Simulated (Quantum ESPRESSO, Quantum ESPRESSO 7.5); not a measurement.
**2H-WSeTe, 1 layer, stepped through biaxial strain**

Aim: how the results for 2H-WSeTe, 1 layer change with biaxial strain.

Calculated with Quantum ESPRESSO 7.5; plane-wave DFT, PBE, GBRV ultrasoft pseudopotentials.

This is a report of a sequence of runs, with most program output left out.

## (1) The structure

The cell holds 3 atoms: 1 Te, 1 W and 1 Se. Cell: a = 3.435 Å, b = 3.435 Å, c = 18.858 Å, α = 90.0°, β = 90.0°, γ = 120.0°. It derives from WSeTe. Vacuum lies along c.

Set-up: Cell and atoms are first relaxed; each strained cell is then held and the atoms relax in it. A periodic run with 15 Å of vacuum in the starting cell and a dipole correction gives the vacuum levels, and bands follow along a path. The bands are repeated with spin-orbit coupling and fully relativistic files.

Members -2, -1, 0, 1 and 2 took the same steps and show in the table alone.

This sheet is a model structure: its symmetry is held, and its stability is not tested here.

## (2) Relaxing cell and ions of the reference

What the set-up leaves free in this member is relaxed.

The input, ref.relax.in:

```
&control
  prefix = 'ref.relax'
  outdir = './out'
  pseudo_dir = './pseudo'
  nstep = 80
  forc_conv_thr = 0.0004
  calculation = 'vc-relax'
  etot_conv_thr = 1e-06
/
&system
  ibrav = 0
  nat = 3
  ntyp = 3
  ecutwfc = 50
  ecutrho = 250
  occupations = 'smearing'
  smearing = 'fd'
  degauss = 0.004
/
&electrons
  conv_thr = 1e-09
  mixing_beta = 0.4
  electron_maxstep = 120
  mixing_mode = 'plain'
/
&ions
/
&cell
  cell_dofree = '2Dxy'
  press_conv_thr = 0.3
/
ATOMIC_SPECIES
  Te  127.6000  te_pbe_v1.uspp.F.UPF
  W   183.8400  w_pbe_v1.2.uspp.F.UPF
  Se  78.9710  se_pbe_v1.uspp.F.UPF
CELL_PARAMETERS angstrom
  3.43500000000000 0.00000000000000 0.00000000000000
  -1.71750000000000 2.97479726199955 0.00000000000000
  0.00000000000000 0.00000000000000 18.85754675610717
ATOMIC_POSITIONS crystal
  Te  0.333333333300 0.666666666700 0.397718754035
  W   0.000000000000 0.000000000000 0.506849237077
  Se  0.333333333300 0.666666666700 0.602281245965
K_POINTS automatic
  12 12 1 0 0 0
```

Run with:

```sh
> OMP_NUM_THREADS=1 mpirun -n 4 pw.x -nk 4 -in ref.relax.in > ref.relax.out
```

Run time: 3.4 min. Hardware: 4 MPI ranks of Arm Neoverse V2, shared host; peak memory 1.1 GiB.

The steps of the relaxation:

```tsv
step	energy less that of the first step (eV)	largest force (eV/Å)	volume (Å³)
1	0.0000	2.2357	192.69
2	-0.1793	1.6465	191.24
3	-0.3175	1.0207	189.81
4	-0.3809	0.1772	188.28
5	-0.3854	0.0804	188.98
6	-0.3886	0.1222	189.87
7	-0.3917	0.1377	190.85
8	-0.3948	0.0976	192.33
9	-0.3956	0.0274	193.29
10	-0.3957	0.0085	193.30
11	-0.3957	0.0001	193.26
12	-0.3958	0.0001	193.26
```

```tsv
cell as run	before	after	change
a (Å)	3.435	3.440	+0.1 %
b (Å)	3.435	3.440	+0.1 %
```

The atoms that moved most (Å, along periodic axes as changes of fractional coordinates times the final cell, across vacuum about the mean position):

```tsv
atom	dx	dy	dz	length
Se3	0.000	0.000	-0.176	0.176
Te1	0.000	0.000	0.175	0.175
```

Final coordinates:

```
Te W Se
1.0
     3.44005    0.00000    0.00000
    -1.72003    2.97917    0.00000
     0.00000    0.00000   18.85755
Te W Se
1 1 1
Direct
  0.33333 0.66667 0.40702
  0.00000 0.00000 0.50688
  0.33333 0.66667 0.59294
```

 The last row is no step: it is a fresh SCF in the final cell with a new plane-wave basis, -0 meV from the row before.

Numbers from this step:

- free energy: -3119.8028 eV
- Fermi energy: 1.195 eV

## (3) Relaxing the ions, -4 %

The input, m0.relax.in:

```
&control
  prefix = 'm0.relax'
  outdir = './out'
  pseudo_dir = './pseudo'
  nstep = 40
  forc_conv_thr = 0.0003
  calculation = 'relax'
  tstress = .true.
/
&system
  ibrav = 0
  nat = 3
  ntyp = 3
  ecutwfc = 50
  ecutrho = 250
  occupations = 'smearing'
  smearing = 'fd'
  degauss = 0.002
/
&electrons
  conv_thr = 1e-09
  mixing_beta = 0.4
  electron_maxstep = 120
  mixing_mode = 'plain'
/
&ions
/
ATOMIC_SPECIES
  Te  127.6000  te_pbe_v1.uspp.F.UPF
  W   183.8400  w_pbe_v1.2.uspp.F.UPF
  Se  78.9710  se_pbe_v1.uspp.F.UPF
CELL_PARAMETERS angstrom
  3.30244993824000 0.00000000000000 0.00000000000000
  -1.65122496864000 2.86000554144000 0.00000000000000
  0.00000000000000 0.00000000000000 18.85754675600000
ATOMIC_POSITIONS crystal
  Te  0.333333333300 0.666666666700 0.407024991700
  W   0.000000000000 0.000000000000 0.506884011700
  Se  0.333333333300 0.666666666700 0.592940233700
K_POINTS automatic
  12 12 1 0 0 0
```

Run with:

```sh
> OMP_NUM_THREADS=1 mpirun -n 4 pw.x -nk 4 -in m0.relax.in > m0.relax.out
```

Run time: 79 s. Hardware: 4 MPI ranks; peak memory 0.98 GiB.

Step by step:

```tsv
step	energy less that of the first step (eV)	largest force (eV/Å)
1	0.0000	0.9786
2	-0.0306	0.6259
3	-0.0490	0.2615
4	-0.0530	0.0152
5	-0.0530	0.0013
```

The atoms that moved most (Å):

```tsv
atom	dx	dy	dz	length
Te1	0.000	0.000	-0.059	0.059
Se3	0.000	0.000	0.055	0.055
```

Final coordinates:

```cif
data_structure
_symmetry_space_group_name_H-M 'P 1'
_symmetry_Int_Tables_number 1
_cell_length_a 3.3024
_cell_length_b 3.3024
_cell_length_c 18.8575
_cell_angle_alpha 90.000
_cell_angle_beta 90.000
_cell_angle_gamma 120.000
_cell_volume 178.11
loop_
_atom_site_label
_atom_site_type_symbol
_atom_site_fract_x
_atom_site_fract_y
_atom_site_fract_z
_atom_site_occupancy
Te1 Te 0.33333 0.66667 0.40390 1
W2 W 0.00000 0.00000 0.50708 1
Se3 Se 0.33333 0.66667 0.59587 1
```

The relaxation lowers the energy by 18 meV an atom.

This step gave:

| Quantity | Value |
| --- | --- |
| free energy | -3119.6616 eV |
| Fermi energy | 1.710 eV |

## (4) Ground state, -4 %

The self-consistent run of this member.

The input, m0.scf.in:

```
&control
  prefix = 'm0.scf'
  outdir = './out'
  pseudo_dir = './pseudo'
  calculation = 'scf'
  tprnfor = .true.
  tefield = .true.
  dipfield = .true.
/
&system
  ibrav = 0
  nat = 3
  ntyp = 3
  ecutwfc = 40
  ecutrho = 200
  occupations = 'smearing'
  smearing = 'fd'
  degauss = 0.002
  edir = 3
  emaxpos = 0.97
  eopreg = 0.04
  eamp = 0.0
  nbnd = 17
/
&electrons
  conv_thr = 1e-09
  mixing_beta = 0.4
  electron_maxstep = 120
  mixing_mode = 'plain'
/
ATOMIC_SPECIES
  Te  127.6000  te_pbe_v1.uspp.F.UPF
  W   183.8400  w_pbe_v1.2.uspp.F.UPF
  Se  78.9710  se_pbe_v1.uspp.F.UPF
CELL_PARAMETERS angstrom
  3.30244993824000 0.00000000000000 0.00000000000000
  -1.65122496864000 2.86000554144000 0.00000000000000
  0.00000000000000 0.00000000000000 18.85754675600000
ATOMIC_POSITIONS crystal
  Te  0.333333333300 0.666666666700 0.403902498700
  W   0.000000000000 0.000000000000 0.507076185300
  Se  0.333333333300 0.666666666700 0.595870553100
K_POINTS automatic
  12 12 1 0 0 0
```

Run with:

```sh
> OMP_NUM_THREADS=1 mpirun -n 4 pw.x -nk 4 -in m0.scf.in > m0.scf.out
```

Run time: 33 s. Hardware: 4 MPI ranks; peak memory 0.51 GiB.

This step gave:

| Item | Value |
| --- | --- |
| free energy | -3119.5889 eV |
| Fermi energy | 1.707 eV |
| dipole along the normal | -0.03979 e·Å |
| valence top, on the run's zero | 1.041 eV |
| conduction bottom, on the run's zero | 2.375 eV |
| gap by band count | 1.334 eV |

## (5) Potential by pp.x, -4 %

plot_num = 11 writes the bare and Hartree potential, from which vacuum levels or, in a crystal, the mean potential are read.

The input, m0.pot.in:

```
&inputpp
  prefix = 'm0.scf'
  outdir = './out'
  filplot = 'm0.pot.dat'
  plot_num = 11
/
```

Run with:

```sh
> OMP_NUM_THREADS=1 mpirun -n 4 pp.x -in m0.pot.in > m0.pot.out
```

Run time: 1 s. Hardware: 4 MPI ranks; peak memory 0.13 GiB; 3.9 s of CPU time.

Numbers from this step:

| Property | Result |
| --- | --- |
| slope of the potential above | 1.01e-4 eV/Å |
| upper vacuum line continued to the top atoms, over the valence top | 5.184 eV |
| slope of the potential below | -1.39e-4 eV/Å |
| lower vacuum line continued to the bottom atoms, over the valence top | 4.422 eV |
| vacuum level at the upper face over the valence top of the mesh | 5.185 eV |
| vacuum level at the lower face over the valence top of the mesh | 4.422 eV |

Electrostatic potential energy of an electron, with the sawtooth; zero at the highest filled level of the SCF mesh. Potential energy, planar mean against z:

z (Å), potential energy, planar mean (eV) and a bar from the least value:
```
      0.0        4.6 ###############
      0.5        4.4 ###############
      1.0        4.4 ###############
      1.5        4.4 ###############
      2.0        4.4 ###############
      2.5        4.4 ###############
      3.0        4.4 ###############
      3.5        4.4 ###############
      4.0        4.4 ###############
      4.5        4.4 ###############
      5.0        4.4 ###############
      5.5        4.2 ###############
      6.0        3.6 ##############
      6.5        1.2 ############
      7.0        6.4 ################
      7.5       23.2 ##############################
      8.0       15.5 ########################
      8.5       -2.6 #########
      9.0       -7.1 ######
      9.5      -10.8 ###
     10.0       -8.5 ####
     10.5       -5.5 #######
     11.0      -14.0 
     11.5      -12.7 #
     12.0       -0.3 ###########
     12.5        3.9 ##############
     13.0        4.9 ###############
     13.5        5.1 ###############
     14.0        5.2 ###############
     14.5        5.2 ###############
     15.0        5.2 ###############
     15.5        5.2 ###############
     16.0        5.2 ###############
     16.5        5.2 ###############
     17.0        5.2 ###############
     17.5        5.2 ###############
     18.0        5.2 ###############
     18.5        5.0 ###############
```

## (6) Bands along a path, -4 %

Bands along a path place the edges.

m0.bands.in is the input of step 4 with these lines changed:

```diff
@@ -1,7 +1,6 @@
 &control
-  prefix = 'm0.scf'
+  prefix = 'm0.bands'
   outdir = './out'
   pseudo_dir = './pseudo'
-  calculation = 'scf'
-  tprnfor = .true.
+  calculation = 'bands'
   tefield = .true.
@@ -22,6 +21,6 @@
   eamp = 0.0
-  nbnd = 17
+  nbnd = 19
 /
 &electrons
-  conv_thr = 1e-09
+  conv_thr = 1e-07
   mixing_beta = 0.4
@@ -42,3 +41,7 @@
   Se  0.333333333300 0.666666666700 0.595870553100
-K_POINTS automatic
-  12 12 1 0 0 0
+K_POINTS crystal_b
+4
+  0.0000000000 0.0000000000 0.0000000000 12
+  0.5000000000 0.0000000000 0.0000000000 12
+  0.3333333333 0.3333333333 0.0000000000 12
+  0.0000000000 0.0000000000 0.0000000000 1
```

Run with:

```sh
> cp -r out/m0.scf.save out/m0.bands.save
> cp out/m0.scf.xml out/m0.bands.xml
> OMP_NUM_THREADS=1 mpirun -n 4 pw.x -nk 4 -in m0.bands.in > m0.bands.out
```

Wall time 17 s (4 MPI ranks); peak memory 0.32 GiB; 66 s of CPU time.

This step gave:

| Quantity | Value |
| --- | --- |
| conduction bottom, on the run's zero | 2.336 eV |
| gap by band count | 1.295 eV |

Band numbers count within the set of bands kept for display. The electronic bands at the labelled points (eV, zero at the highest filled level of the SCF mesh; v1 is the highest filled band, c1 the lowest empty one):

```tsv
point	v4	v3	v2	v1	c1	c2	c3	c4
Γ	-1.85	-0.58	-0.43	-0.43	3.18	3.18	3.61	4.08
halfway	-1.90	-1.83	-0.90	-0.65	1.58	2.64	2.87	4.17
M	-2.52	-2.26	-0.97	-0.14	2.18	2.64	3.59	4.31
halfway	-3.12	-2.49	-2.20	-0.20	2.16	2.74	3.20	3.90
K	-3.51	-3.37	-2.27	0.00	1.91	2.18	3.40	4.56
halfway	-2.95	-1.67	-1.37	-0.35	1.33	2.44	2.65	4.07
Γ	-1.85	-0.58	-0.43	-0.43	3.18	3.18	3.61	4.08
```

Along this path the valence top lies at K and the conduction bottom between K and Γ.

## (7) Ground state, -4 %

Level of this step: plane-wave DFT, PBE, PseudoDojo fully relativistic norm-conserving pseudopotentials (Quantum ESPRESSO 7.5).

The input, m0.soc.in:

```
&control
  prefix = 'm0.soc'
  outdir = './out'
  pseudo_dir = './pseudo'
  calculation = 'scf'
  tprnfor = .true.
/
&system
  ibrav = 0
  nat = 3
  ntyp = 3
  ecutwfc = 78
  ecutrho = 312
  occupations = 'smearing'
  smearing = 'fd'
  degauss = 0.002
  noncolin = .true.
  lspinorb = .true.
  nbnd = 52
/
&electrons
  conv_thr = 1e-07
  mixing_beta = 0.4
  electron_maxstep = 120
  mixing_mode = 'plain'
/
ATOMIC_SPECIES
  Te  127.6000  Te.dojo-fr-pbe-0.4-standard.upf
  W   183.8400  W.dojo-fr-pbe-0.4-standard.upf
  Se  78.9710  Se.dojo-fr-pbe-0.4-standard.upf
CELL_PARAMETERS angstrom
  3.30244993824000 0.00000000000000 0.00000000000000
  -1.65122496864000 2.86000554144000 0.00000000000000
  0.00000000000000 0.00000000000000 18.85754675600000
ATOMIC_POSITIONS crystal
  Te  0.333333333300 0.666666666700 0.403902498700
  W   0.000000000000 0.000000000000 0.507076185300
  Se  0.333333333300 0.666666666700 0.595870553100
K_POINTS automatic
  6 6 1 0 0 0
```

Run with:

```sh
> OMP_NUM_THREADS=1 mpirun -n 4 pw.x -nk 2 -in m0.soc.in > m0.soc.out
```

Run time: 62 s. Hardware: 4 MPI ranks; peak memory 0.94 GiB; 4.1 min of CPU time.

This step gave:

| Quantity | Value |
| --- | --- |
| free energy | -8219.1274 eV |
| Fermi energy | 2.711 eV |
| valence top, on the run's zero | 2.178 eV |
| conduction bottom, on the run's zero | 3.282 eV |
| gap by band count | 1.105 eV |

## (8) Band structure, -4 %

The input, m0.soc.bands.in:

```
&control
  prefix = 'm0.soc.bands'
  outdir = './out'
  pseudo_dir = './pseudo'
  calculation = 'bands'
/
&system
  ibrav = 0
  nat = 3
  ntyp = 3
  ecutwfc = 78
  ecutrho = 312
  occupations = 'smearing'
  smearing = 'fd'
  degauss = 0.002
  noncolin = .true.
  lspinorb = .true.
  nbnd = 52
/
&electrons
  conv_thr = 1e-07
  mixing_beta = 0.4
  electron_maxstep = 120
  mixing_mode = 'plain'
/
ATOMIC_SPECIES
  Te  127.6000  Te.dojo-fr-pbe-0.4-standard.upf
  W   183.8400  W.dojo-fr-pbe-0.4-standard.upf
  Se  78.9710  Se.dojo-fr-pbe-0.4-standard.upf
CELL_PARAMETERS angstrom
  3.30244993824000 0.00000000000000 0.00000000000000
  -1.65122496864000 2.86000554144000 0.00000000000000
  0.00000000000000 0.00000000000000 18.85754675600000
ATOMIC_POSITIONS crystal
  Te  0.333333333300 0.666666666700 0.403902498700
  W   0.000000000000 0.000000000000 0.507076185300
  Se  0.333333333300 0.666666666700 0.595870553100
K_POINTS crystal_b
4
  0.0000000000 0.0000000000 0.0000000000 10
  0.5000000000 0.0000000000 0.0000000000 10
  0.3333333333 0.3333333333 0.0000000000 10
  0.0000000000 0.0000000000 0.0000000000 1
```

Run with:

```sh
> cp -r out/m0.soc.save out/m0.soc.bands.save
> cp out/m0.soc.xml out/m0.soc.bands.xml
> OMP_NUM_THREADS=1 mpirun -n 4 pw.x -nk 4 -in m0.soc.bands.in > m0.soc.bands.out
```

It took 2.6 min on 4 MPI ranks; peak memory 1 GiB; 11 min of CPU time.

This step gave:

| Item | Value |
| --- | --- |
| conduction bottom, on the run's zero | 3.215 eV |
| gap by band count | 1.037 eV |

Band numbers count within the set of bands kept for display. Electronic bands along the path, in eV, zero at the highest filled level of the SCF mesh; v1 is the highest filled band, c1 the lowest empty one:

```tsv
point	v4	v3	v2	v1	c1	c2	c3	c4
Γ	-0.51	-0.51	-0.47	-0.47	2.84	2.84	3.08	3.08
halfway	-1.15	-1.08	-0.83	-0.74	1.35	1.49	2.38	2.42
M	-1.19	-1.19	-0.33	-0.33	2.02	2.02	2.42	2.42
halfway	-2.35	-2.28	-0.58	-0.22	1.86	2.05	2.46	2.64
K	-2.50	-2.42	-0.39	0.00	1.55	1.69	2.04	2.16
halfway	-1.71	-1.39	-0.64	-0.41	1.10	1.21	2.19	2.29
Γ	-0.51	-0.51	-0.47	-0.47	2.84	2.84	3.08	3.08
```

Along this path the valence top lies at K and the conduction bottom between K and Γ.

## (9) Relaxation with pw.x, -3 %

Level of this step: plane-wave DFT, PBE, GBRV ultrasoft pseudopotentials (Quantum ESPRESSO 7.5).

The input, m1.relax.in:

```
&control
  prefix = 'm1.relax'
  outdir = './out'
  pseudo_dir = './pseudo'
  nstep = 40
  forc_conv_thr = 0.0003
  calculation = 'relax'
  tstress = .true.
/
&system
  ibrav = 0
  nat = 3
  ntyp = 3
  ecutwfc = 50
  ecutrho = 250
  occupations = 'smearing'
  smearing = 'fd'
  degauss = 0.002
/
&electrons
  conv_thr = 1e-09
  mixing_beta = 0.4
  electron_maxstep = 120
  mixing_mode = 'plain'
/
&ions
/
ATOMIC_SPECIES
  Te  127.6000  te_pbe_v1.uspp.F.UPF
  W   183.8400  w_pbe_v1.2.uspp.F.UPF
  Se  78.9710  se_pbe_v1.uspp.F.UPF
CELL_PARAMETERS angstrom
  3.33685045843000 0.00000000000000 0.00000000000000
  -1.66842522873000 2.88979726583000 0.00000000000000
  0.00000000000000 0.00000000000000 18.85754675600000
ATOMIC_POSITIONS crystal
  Te  0.333333333300 0.666666666700 0.407024991700
  W   0.000000000000 0.000000000000 0.506884011700
  Se  0.333333333300 0.666666666700 0.592940233700
K_POINTS automatic
  12 12 1 0 0 0
```

Run with:

```sh
> OMP_NUM_THREADS=1 mpirun -n 4 pw.x -nk 4 -in m1.relax.in > m1.relax.out
```

Run time: 79 s. Hardware: 4 MPI ranks; peak memory 1 GiB; 5.2 min of CPU time.

Relaxation path:

```tsv
step	energy less that of the first step (eV)	largest force (eV/Å)
1	0.0000	0.7108
2	-0.0162	0.4628
3	-0.0263	0.2030
4	-0.0288	0.0091
5	-0.0288	0.0007
```

The atoms that moved most (Å):

```tsv
atom	dx	dy	dz	length
Te1	0.000	0.000	-0.044	0.044
Se3	0.000	0.000	0.041	0.041
```

Final coordinates:

```
Te W Se
1.0
     3.33685    0.00000    0.00000
    -1.66843    2.88980    0.00000
     0.00000    0.00000   18.85755
Te W Se
1 1 1
Direct
  0.33333 0.66667 0.40471
  0.00000 0.00000 0.50703
  0.33333 0.66667 0.59512
```

The relaxation lowers the energy by 10 meV an atom.

Read from the output:

- free energy: -3119.7242 eV
- Fermi energy: 1.444 eV

## (10) Ground state, -3 %

The input, m1.scf.in:

```
&control
  prefix = 'm1.scf'
  outdir = './out'
  pseudo_dir = './pseudo'
  calculation = 'scf'
  tprnfor = .true.
  tefield = .true.
  dipfield = .true.
/
&system
  ibrav = 0
  nat = 3
  ntyp = 3
  ecutwfc = 40
  ecutrho = 200
  occupations = 'smearing'
  smearing = 'fd'
  degauss = 0.002
  edir = 3
  emaxpos = 0.97
  eopreg = 0.04
  eamp = 0.0
  nbnd = 17
/
&electrons
  conv_thr = 1e-09
  mixing_beta = 0.4
  electron_maxstep = 120
  mixing_mode = 'plain'
/
ATOMIC_SPECIES
  Te  127.6000  te_pbe_v1.uspp.F.UPF
  W   183.8400  w_pbe_v1.2.uspp.F.UPF
  Se  78.9710  se_pbe_v1.uspp.F.UPF
CELL_PARAMETERS angstrom
  3.33685045843000 0.00000000000000 0.00000000000000
  -1.66842522873000 2.88979726583000 0.00000000000000
  0.00000000000000 0.00000000000000 18.85754675600000
ATOMIC_POSITIONS crystal
  Te  0.333333333300 0.666666666700 0.404706329900
  W   0.000000000000 0.000000000000 0.507025938800
  Se  0.333333333300 0.666666666700 0.595116968400
K_POINTS automatic
  12 12 1 0 0 0
```

Run with:

```sh
> OMP_NUM_THREADS=1 mpirun -n 4 pw.x -nk 4 -in m1.scf.in > m1.scf.out
```

Wall time 34 s (4 MPI ranks); peak memory 0.51 GiB; 2.3 min of CPU time.

Numbers from this step:

| Item | Value |
| --- | --- |
| free energy | -3119.6518 eV |
| Fermi energy | 1.595 eV |
| dipole along the normal | -0.04010 e·Å |
| valence top, on the run's zero | 0.9148 eV |
| conduction bottom, on the run's zero | 2.278 eV |
| gap by band count | 1.363 eV |

## (11) Self-consistent run, -3 %

Level of this step: plane-wave DFT, PBE, PseudoDojo fully relativistic norm-conserving pseudopotentials (Quantum ESPRESSO 7.5).

The input, m1.soc.in:

```
&control
  prefix = 'm1.soc'
  outdir = './out'
  pseudo_dir = './pseudo'
  calculation = 'scf'
  tprnfor = .true.
/
&system
  ibrav = 0
  nat = 3
  ntyp = 3
  ecutwfc = 78
  ecutrho = 312
  occupations = 'smearing'
  smearing = 'fd'
  degauss = 0.002
  noncolin = .true.
  lspinorb = .true.
  nbnd = 52
/
&electrons
  conv_thr = 1e-07
  mixing_beta = 0.4
  electron_maxstep = 120
  mixing_mode = 'plain'
/
ATOMIC_SPECIES
  Te  127.6000  Te.dojo-fr-pbe-0.4-standard.upf
  W   183.8400  W.dojo-fr-pbe-0.4-standard.upf
  Se  78.9710  Se.dojo-fr-pbe-0.4-standard.upf
CELL_PARAMETERS angstrom
  3.33685045843000 0.00000000000000 0.00000000000000
  -1.66842522873000 2.88979726583000 0.00000000000000
  0.00000000000000 0.00000000000000 18.85754675600000
ATOMIC_POSITIONS crystal
  Te  0.333333333300 0.666666666700 0.404706329900
  W   0.000000000000 0.000000000000 0.507025938800
  Se  0.333333333300 0.666666666700 0.595116968400
K_POINTS automatic
  6 6 1 0 0 0
```

Run with:

```sh
> OMP_NUM_THREADS=1 mpirun -n 4 pw.x -nk 2 -in m1.soc.in > m1.soc.out
```

Elapsed: 62 s, on 4 MPI ranks; peak memory 0.95 GiB.

Numbers from this step:

- free energy: -8219.1892 eV
- Fermi energy: 2.595 eV
- valence top, on the run's zero: 2.045 eV
- conduction bottom, on the run's zero: 3.164 eV
- gap by band count: 1.119 eV

(Part 1 of 2 ends here.)

[Logs are printed without paths, hosts, clocks, repeated set-up lines and the standing remarks that a program may print on its own settings, such as how far it seeks lower states.]

[Hosts, paths, dates, database ids (printed as entryN), source tags and the programs' standing remarks are cut or masked in the printed files.]

[Maps of the electrostatic potential energy from the unnamed code leave out the sawtooth potential of an applied field or a dipole correction, so their vacuum need not be flat; planar profiles and work functions include it.]
